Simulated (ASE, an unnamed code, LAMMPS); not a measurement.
## Σ7 (111) twist boundary in CsBr (84 atoms): cost and accuracy of settings

Aim: see how far forces, energy, pressure and gap of Σ7 (111) twist boundary in CsBr (84 atoms) move when the settings change, and what each change costs. A setting counts as converged where the r.m.s. difference of forces stays under 1 % of the r.m.s. force.

Method: Kohn-Sham DFT, PBE, PAW (set soft_2), plane waves, in the unnamed code.

This is a report of a sequence of runs, with most program output left out.

### Step 1. Set-up

The cell holds 84 atoms: 42 Cs and 42 Br. Cell: a = 16.052 Å, b = 16.052 Å, c = 16.126 Å, α = 90.0°, β = 90.0°, γ = 60.0°. It derives from CsBr (CsCl-type). CsCl-type CsBr (a = 4.29 Å); two grains turned against each other by 81.79 deg about [111]; 1 x 1 coincidence cells, 1 lattice periods a grain, two boundaries a cell, upper grain shifted by [0.246, 0] of the boundary cell and opened by 1.98 Å, no atom removed; minimised with a classical potential (one cell length free). Regions: lower grain, 42 atoms (21 Cs and 21 Br); upper grain, 42 atoms (21 Cs and 21 Br).

Limits known from the start: The host structure and its lattice constant were typed by rule, without a check against the phase diagram. Only the Γ point is sampled in the main run, in a cell whose shortest periodic width is 14 Å. Spin–orbit coupling is left out, which matters for the levels of the heavy elements.

### Step 2. The classical run that made the cell

A minimisation with a classical potential prepares the built cell.

This step: classical potential: embedded-ion method (Zhou and Doty, Phys. Rev. B 78, 224307 (2008)) (LAMMPS stable Jul 2025 - Update 4).

Contents of in.lammps:

```
units metal
atom_style charge
boundary p p p
atom_modify map array
read_data structure.data
pair_style eim
pair_coeff * * Br Cs ffield.eim Br Cs
thermo_style custom step temp pe press lx ly lz fmax
thermo 200
min_style cg
minimize 0 1e-4 3000 30000
fix box all box/relax z 0.0 vmax 0.001
minimize 0 1e-4 3000 30000
unfix box
minimize 0 1e-4 2000 20000
write_data relaxed.data nocoeff
```

The run is started by

```bash
> lmp -in in.lammps -log log.lammps -screen none -nocite
```

### Step 3. Plane-wave single point

The first run fixes the reference, at a cutoff of 420 eV.

Contents of input.yaml:

```yaml
crystal:
  lattice:
    - [16.05171, 0.0, 0.0]
    - [8.02586, 13.90119, 0.0]
    - [0.0, 0.0, 16.12598]
  atoms:
    - { symbol: Cs, position: [0.49948, 0.68592, 0.07863] }
    - { symbol: Br, position: [0.49224, 0.69301, 0.29612] }
    - { symbol: Cs, position: [0.30921, 0.93906, 0.22582] }
    - { symbol: Br, position: [0.3927, 0.85513, 0.47563] }
    - { symbol: Cs, position: [0.07412, 0.00729, 0.06309] }
    - { symbol: Br, position: [0.06931, 0.00107, 0.29029] }
    - { symbol: Cs, position: [0.90446, 0.43015, 0.03484] }
    - { symbol: Br, position: [0.919, 0.43078, 0.28327] }
[... 72 atom lines left out ...]
    - { symbol: Cs, position: [0.24209, 0.75558, 0.86931] }
    - { symbol: Br, position: [0.22603, 0.76966, 0.63179] }
    - { symbol: Cs, position: [0.80519, 0.8936, 0.83851] }
    - { symbol: Br, position: [0.81735, 0.88771, 0.61961] }
kpoints:
  mp_grid: { grid: [1, 1, 1] }
hamiltonian:
  xc: pbe
scf:
  occupations: { method: gaussian, width: 0.025 }
output:
  forces: true
  stress: true
  populations: true
  dos:
    method: { smearing: { sigma: 0.1 } }
    de: 0.1
    projected:
      site_lists:
        Br: [Br]
        Cs: [Cs]
        lower_grain: [0, 1, 2, 3, 4, 5, 6, 7, 8, 9, 10, 11, 12, 13, 14, 15, 16, 17, 18, 19, 20, 21, 22, 23, 24, 25, 26, 27, 28, 29, 30, 31, 32, 33, 34, 35, 36, 37, 38, 39, 40, 41]
        upper_grain: [42, 43, 44, 45, 46, 47, 48, 49, 50, 51, 52, 53, 54, 55, 56, 57, 58, 59, 60, 61, 62, 63, 64, 65, 66, 67, 68, 69, 70, 71, 72, 73, 74, 75, 76, 77, 78, 79, 80, 81, 82, 83]
  eigenvalues: true
  write_density: true
  write_potential: true
  volumetric_format: npy
```

The run is started by

```bash
> dft run input.yaml --threads 4 --pin off --max-ram 15872MiB --backend cpu --events-out ev --progress --plain --runs-dir out
```

Wall time 1.8 min (4 threads of Arm Neoverse N1, shared host); peak memory 4.2 GiB.

The program notes that positions were snapped to a detected symmetry.

Numbers from this run:

| Item | Value |
| --- | --- |
| free energy | -355205.4197 eV |
| free energy per atom | -4228.6359 eV/atom |
| SCF cycles | 7 |
| pressure | 0.8664 GPa |
| r.m.s. force component | 0.0933 eV/Å |
| longest force | 0.3043 eV/Å |
| Fermi energy | 4.637 eV |
| gap (highest filled to lowest empty level) | 3.6 eV |
| spilling of the projection | 0.00528 |

The r.m.s. force component of 0.093 eV/Å and the pressure of 0.87 GPa set the scale for the differences below.

### Step 4. Cutoff 600 eV

The basis is enlarged, to see how much basis error the reference still holds. It goes from 420 to 600 eV.

input.yaml, as its differences from that of step 3:

```diff
@@ -27,4 +27,3 @@
   eigenvalues: true
-  write_density: true
-  write_potential: true
-  volumetric_format: npy
+basis:
+  ecutwfc: "600 eV"
```

Wall time 2.8 min (4 threads); peak memory 6.9 GiB; 11 min of CPU time.

Forces differ from the reference by 0.032 meV/Å r.m.s., 0.034 % of their size, well within a tolerance of 1 %; the energy by -0.44 meV/atom. It took 2.8 min and 6 cycles; the reference's time can't be set against it, since the two runs asked for unlike analyses.

### Step 5. Support functions high

The cell is solved in localised support functions.

This step: Kohn-Sham DFT, PBE, PAW (set soft_2), localised support functions (high) (unnamed code).

input.yaml, the sections that differ from step 4:

```yaml
scf:
  occupations: { method: gaussian, width: 0.025 }
  eigensolver: { kind: { support_functions: { accuracy: high } } }
  mixing: { beta: 0.4 }
  max_iter: 150
output:
  forces: true
  stress: true
  populations: true
  dos:
    method: { smearing: { sigma: 0.08 } }
    de: 0.1
    projected:
      site_lists:
        Br: [Br]
        Cs: [Cs]
        lower_grain: [0, 1, 2, 3, 4, 5, 6, 7, 8, 9, 10, 11, 12, 13, 14, 15, 16, 17, 18, 19, 20, 21, 22, 23, 24, 25, 26, 27, 28, 29, 30, 31, 32, 33, 34, 35, 36, 37, 38, 39, 40, 41]
        upper_grain: [42, 43, 44, 45, 46, 47, 48, 49, 50, 51, 52, 53, 54, 55, 56, 57, 58, 59, 60, 61, 62, 63, 64, 65, 66, 67, 68, 69, 70, 71, 72, 73, 74, 75, 76, 77, 78, 79, 80, 81, 82, 83]
# crystal, kpoints, hamiltonian: as in step 4
# basis: removed
```

It took 28 min on 4 threads; peak memory 12 GiB; 1.9 h of CPU time.

The program notes that the band table was not solved further than the SCF left it and it switched symmetry off.

Keys that differ from the reference: support_functions.accuracy = "high", scf.max_iter = 150 and scf.mixing.beta = 0.4.

Forces differ from the reference by 0.047 meV/Å r.m.s., 0.050 % of their size, well within a tolerance of 1 %; the energy by -0.42 meV/atom. It took 28 min and 20 cycles; the reference's time can't be set against it, since the two runs asked for unlike analyses.

### Step 6. Functional r2SCAN (500 eV)

The meta-GGA r2SCAN uses the kinetic energy density as well as the density and its gradient. Besides, the cutoff goes from 420 to 500 eV.

This step: Kohn-Sham DFT, r2SCAN, PAW (set soft_2), plane waves (unnamed code).

input.yaml, the sections that differ from step 5:

```yaml
hamiltonian:
  xc: r2scan
scf:
  occupations: { method: gaussian, width: 0.025 }
output:
  forces: true
  stress: true
  populations: true
  dos:
    method: { smearing: { sigma: 0.08 } }
    de: 0.1
    projected:
      site_lists:
        Br: [Br]
        Cs: [Cs]
        lower_grain: [0, 1, 2, 3, 4, 5, 6, 7, 8, 9, 10, 11, 12, 13, 14, 15, 16, 17, 18, 19, 20, 21, 22, 23, 24, 25, 26, 27, 28, 29, 30, 31, 32, 33, 34, 35, 36, 37, 38, 39, 40, 41]
        upper_grain: [42, 43, 44, 45, 46, 47, 48, 49, 50, 51, 52, 53, 54, 55, 56, 57, 58, 59, 60, 61, 62, 63, 64, 65, 66, 67, 68, 69, 70, 71, 72, 73, 74, 75, 76, 77, 78, 79, 80, 81, 82, 83]
  eigenvalues: true
# crystal, kpoints: as in step 5
```

Elapsed: 4 min, on 4 threads; peak memory 9.7 GiB; 16 min of CPU time.

Forces differ from the reference by 9.1 meV/Å r.m.s., 9.8 % of their size; the pressure by -0.50 GPa and the gap by +0.60 eV. It took 4 min and 7 cycles; the reference's time can't be set against it, since the two runs asked for unlike analyses.

### Step 7. Cutoff 300 eV

The basis is cut, and this run measures the price in accuracy. It goes from 420 to 300 eV.

This step: Kohn-Sham DFT, PBE, PAW (set soft_2), plane waves (unnamed code).

input.yaml, as its differences from that of step 6:

```diff
@@ -10,3 +10,3 @@
 hamiltonian:
-  xc: r2scan
+  xc: pbe
 scf:
@@ -18,3 +18,3 @@
   dos:
-    method: { smearing: { sigma: 0.08 } }
+    method: { smearing: { sigma: 0.1 } }
     de: 0.1
@@ -27 +27,3 @@
   eigenvalues: true
+basis:
+  ecutwfc: "300 eV"
```

The job ended after 65 s (4 threads; peak memory 2.8 GiB; 4.2 min of CPU time).

The program notes that the cutoff lies under the one recommended for these potentials.

Forces differ from the reference by 0.24 meV/Å r.m.s., 0.26 % of their size, well within a tolerance of 1 %; the energy by +14 meV/atom. The setting is coarser than the default on purpose.

### Step 8. K-mesh 2×2×2

A denser mesh tests the sampling of the Brillouin zone.

input.yaml, as its differences from that of step 7:

```diff
@@ -8,3 +8,3 @@
 kpoints:
-  mp_grid: { grid: [1, 1, 1] }
+  mp_grid: { grid: [2, 2, 2] }
 hamiltonian:
@@ -18,3 +18,3 @@
   dos:
-    method: { smearing: { sigma: 0.1 } }
+    method: { smearing: { sigma: 0.15 } }
     de: 0.1
@@ -27,3 +27 @@
   eigenvalues: true
-basis:
-  ecutwfc: "300 eV"
```

It took 14 min on 4 threads; peak memory 11 GiB.

The program notes that it cut back its work space to fit the memory limit.

Forces differ from the reference by 0.61 meV/Å r.m.s., 0.65 % of their size, within a tolerance of 1 %; the energy by -0.53 meV/atom. It took 14 min and 7 cycles; the reference's time can't be set against it, since the two runs asked for unlike analyses.

### Step 9. Dispersion D3(BJ)+ATM

Semilocal functionals miss long-range dispersion, so a term for it is added. Such a term doesn't depend on the density, so the levels stay.

This step: Kohn-Sham DFT, PBE+D3(BJ) with three-body term, PAW (set soft_2), plane waves (unnamed code).

input.yaml, as its differences from that of step 8:

```diff
@@ -8,5 +8,6 @@
 kpoints:
-  mp_grid: { grid: [2, 2, 2] }
+  mp_grid: { grid: [1, 1, 1] }
 hamiltonian:
   xc: pbe
+  dispersion: d3bjatm
 scf:
@@ -16,5 +17,5 @@
   stress: true
-  populations: true
+  populations: intrinsic
   dos:
-    method: { smearing: { sigma: 0.15 } }
+    method: { smearing: { sigma: 0.1 } }
     de: 0.1
```

The job ended after 99 s (4 threads; peak memory 4.2 GiB; 6.5 min of CPU time).

Forces differ from the reference by 4.7 meV/Å r.m.s., 5.0 % of their size; the pressure by -0.69 GPa.

### Step 10. Functional RPBE

This functional strengthens the gradient correction of exchange, which tends to weaken binding against PBE.

This step: Kohn-Sham DFT, RPBE, PAW (set soft_2), plane waves (unnamed code).

input.yaml, as its differences from that of step 9:

```diff
@@ -10,4 +10,3 @@
 hamiltonian:
-  xc: pbe
-  dispersion: d3bjatm
+  xc: rpbe
 scf:
@@ -17,5 +16,5 @@
   stress: true
-  populations: intrinsic
+  populations: true
   dos:
-    method: { smearing: { sigma: 0.1 } }
+    method: { smearing: { sigma: 0.15 } }
     de: 0.1
```

Wall time 98 s (4 threads); peak memory 4.2 GiB.

Forces differ from the reference by 27 meV/Å r.m.s., 29 % of their size; the pressure by +1.4 GPa and the gap by +0.25 eV.

### Step 11. Functional PBEsol

PBEsol restores the gradient expansion of exchange for slowly varying densities and usually gives shorter bonds in solids than PBE.

This step: Kohn-Sham DFT, PBEsol, PAW (set soft_2), plane waves (unnamed code).

input.yaml, as its differences from that of step 10:

```diff
@@ -10,3 +10,3 @@
 hamiltonian:
-  xc: rpbe
+  xc: pbesol
 scf:
@@ -18,3 +18,3 @@
   dos:
-    method: { smearing: { sigma: 0.15 } }
+    method: { smearing: { sigma: 0.1 } }
     de: 0.1
```

Run time: 1.8 min. Hardware: 4 threads; peak memory 4.2 GiB.

Forces differ from the reference by 34 meV/Å r.m.s., 37 % of their size; the pressure by -1.3 GPa and the gap by -0.11 eV.

### Step 12. The ladder side by side

Each row is set against the plane-wave reference (Kohn-Sham DFT, PBE, PAW (set soft_2), plane waves; r.m.s. force component 0.0933 eV/Å). Energies are set beside the reference only for runs with its functional, potentials and electron count. The program adds a Pulay correction for the finite basis to its stress, so pressure follows the cutoff otherwise than in a code without one. Times are for 4 threads of Arm Neoverse N1, shared host. The reference's time includes grids, which some other runs skip.

| run | Δ force, r.m.s. (meV/Å) | share of r.m.s. force (%) | Δ energy (meV/atom) | Δ pressure (GPa) | Δ gap (eV) | cycles | time | host memory (GiB) |
| --- | --- | --- | --- | --- | --- | --- | --- | --- |
| reference | - | - | - | - | - | 7 | 1.8 min | 4.2 |
| cutoff 600 eV | 0.032 | 0.0342 | -0.436 | -4.0e-4 | -1.0e-4 | 6 | 2.8 min | 6.9 |
| support functions high | 0.047 | 0.0502 | -0.424 | -9.0e-4 | -2.0e-4 | 20 | 28 min | 12 |
| functional r2SCAN (500 eV) | 9.12 | 9.78 | - | -0.502 | 0.600 | 7 | 4 min | 9.7 |
| cutoff 300 eV | 0.245 | 0.263 | 14.0 | 0.0013 | 0.0033 | 7 | 65 s | 2.8 |
| k-mesh 2×2×2 | 0.609 | 0.653 | -0.535 | -0.0059 | -0.0016 | 7 | 14 min | 11 |
| dispersion D3(BJ)+ATM | 4.66 | 4.99 | - | -0.687 | 0 | 7 | 99 s | 4.2 |
| functional RPBE | 27.3 | 29.2 | - | 1.36 | 0.255 | 7 | 98 s | 4.2 |
| functional PBEsol | 34.5 | 36.9 | - | -1.26 | -0.106 | 8 | 1.8 min | 4.2 |

[end of part 1 of 2]

[Logs are printed without paths, hosts, clocks, repeated set-up lines and the standing remarks that a program may print on its own settings, such as how far it seeks lower states.]

[Hosts, paths, dates, database ids (printed as entryN), source tags and the programs' standing remarks are cut or masked in the printed files.]
